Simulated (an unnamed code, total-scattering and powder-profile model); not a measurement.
# The PDF of Al2Si2Pb

Space group P-3m1 (no. 164), a = 4.1001 Å, c = 7.2619 Å.

```
site  atom    x    y       z
  1a    Pb    0    0       0
  2d    Si  2/3  1/3  0.7390
  2d    Al  2/3  1/3  0.3794
```

A made-up structure: cell and coordinates come from a PBEsol relaxation of a made-up starting structure.

Simulated PDF in the usual small-box form: Gaussian pair peaks weighted by bi bj/⟨b⟩² (atomic numbers for X-rays), the baseline −4πρ₀r, resolution damping and a Fourier cut at Qmax. Settings: neutron weights, Uiso Pb 0.0054, Si 0.0099, Al 0.0095 Å², Qmax 25 Å⁻¹, Qdamp 0.12 Å⁻¹, Qbroad 0 Å⁻¹, δ₂ 2.5 Å², r up to 12.0 Å.

Predict G(r) up to 12 Å.

| maximum (Å) | G (Å⁻²) | heaviest pairs near it |
| --- | --- | --- |
| 2.53 | 1.0 | Si–Al 2.518 to 2.611 Å, 4 per Si on average |
| 3.02 | 3.3 | Pb–Si 3.033 Å, 6 per Pb on average; Al–Al 2.945 Å, 3 per Al on average |
| 3.63 | 0.9 | Pb–Al 3.632 Å, 6 per Pb on average |
| 4.10 | 4.1 | Pb–Pb 4.100 Å, 6 per Pb on average; Si–Si 4.100 to 4.201 Å, 9 per Si on average; Al–Al 4.100 Å, 6 per Al on average |

Weights bi bj/⟨b⟩² an atom pair: Pb–Pb 3.65, Pb–Si 1.61, Pb–Al 1.34, Si–Si 0.71, Si–Al 0.59, Al–Al 0.49.

Maxima of clear prominence from the shortest distance on, r in Å (G in Å⁻²): 2.53 (1.0), 3.02 (3.3), 3.63 (0.9), 4.10 (4.1), 5.07 (2.1), 5.46 (-1.0), 5.90 (-0.3), 6.53 (2.1), 7.14 (2.0), 7.69 (-0.7), 8.30 (4.2), 9.58 (-0.3), 10.17 (2.0), 10.92 (2.8), 11.80 (-0.3).

```text
 0.90  -0.53   1.05  -0.62   1.20  -0.70   1.35  -0.80
 1.50  -0.87   1.65  -0.96   1.80  -1.05   1.95  -1.11
 2.10  -1.22   2.25  -1.18   2.40  -0.17   2.55   0.97
 2.70  -0.47   2.85  -0.04   3.00   3.20   3.15   0.82
 3.30  -1.58   3.45  -1.15   3.60   0.84   3.75  -0.28
 3.90  -0.90   4.05   3.38   4.20   2.18   4.35  -1.24
 4.50  -1.54   4.65  -1.10   4.80   0.03   4.95   1.25
 5.10   2.03   5.25  -0.57   5.40  -1.14   5.55  -1.26
 5.70  -1.55   5.85  -0.42   6.00  -0.72   6.15  -0.82
 6.30  -0.31   6.45   1.47   6.60   1.57   6.75   0.18
 6.90   0.27   7.05   1.36   7.20   1.58   7.35  -0.83
 7.50  -1.60   7.65  -0.74   7.80  -1.26   7.95  -2.08
 8.10  -0.07   8.25   3.84   8.40   2.88   8.55   0.26
 8.70   0.13   8.85  -0.29   9.00  -0.89   9.15  -1.79
 9.30  -1.41   9.45  -0.56   9.60  -0.27   9.75  -0.98
 9.90  -1.36  10.05   0.65  10.20   1.94  10.35   0.58
10.50   0.13  10.65   0.17  10.80   1.77  10.95   2.69
11.10   1.00  11.25  -0.58  11.40  -1.72  11.55  -1.47
11.70  -0.51  11.85  -0.34  12.00  -0.70
```
(pairs of r in Å and G in Å⁻²)

Partial contributions at the maxima (each with its share of the baseline):

```
r (Å)  Pb-Pb  Pb-Si  Pb-Al  Si-Si  Si-Al  Al-Al
 2.55   -0.2   -0.4   -0.3   -0.2    2.1   -0.1
 3.00   -0.2    3.9   -0.4   -0.2   -0.3    0.4
 3.65   -0.3   -0.5    2.4   -0.2   -0.4   -0.2
 4.10    3.6   -0.6   -0.5    1.3   -0.4    0.6
 5.05   -0.4    1.3    1.2   -0.3    0.2    0.1
 5.45   -0.4   -0.6    1.0   -0.3   -0.5   -0.2
 5.90   -0.4    0.9   -0.6    0.2   -0.4    0.0
 6.55   -0.4    2.1    0.7   -0.3   -0.2    0.1
 7.15    1.4    0.5   -0.5    0.9   -0.5    0.3
 7.70   -0.4   -0.8    1.2   -0.3   -0.1   -0.2
 8.30    2.7    0.9   -0.6    0.6   -0.1    0.7
 9.60   -0.4    0.2    0.5   -0.3   -0.1   -0.1
```

The run (unnamed code, cell relaxation, PBEsol, Al2Si2Pb, 5 atoms, k-mesh 8×8×4, cutoff 420 eV) took 5.7 s on 4 threads of Intel Xeon Platinum 8488C (Sapphire Rapids), shared host.

[Logs are printed without paths, hosts, clocks, repeated set-up lines and the standing remarks that a program may print on its own settings, such as how far it seeks lower states.]

[A formula made up here can match a known compound.]
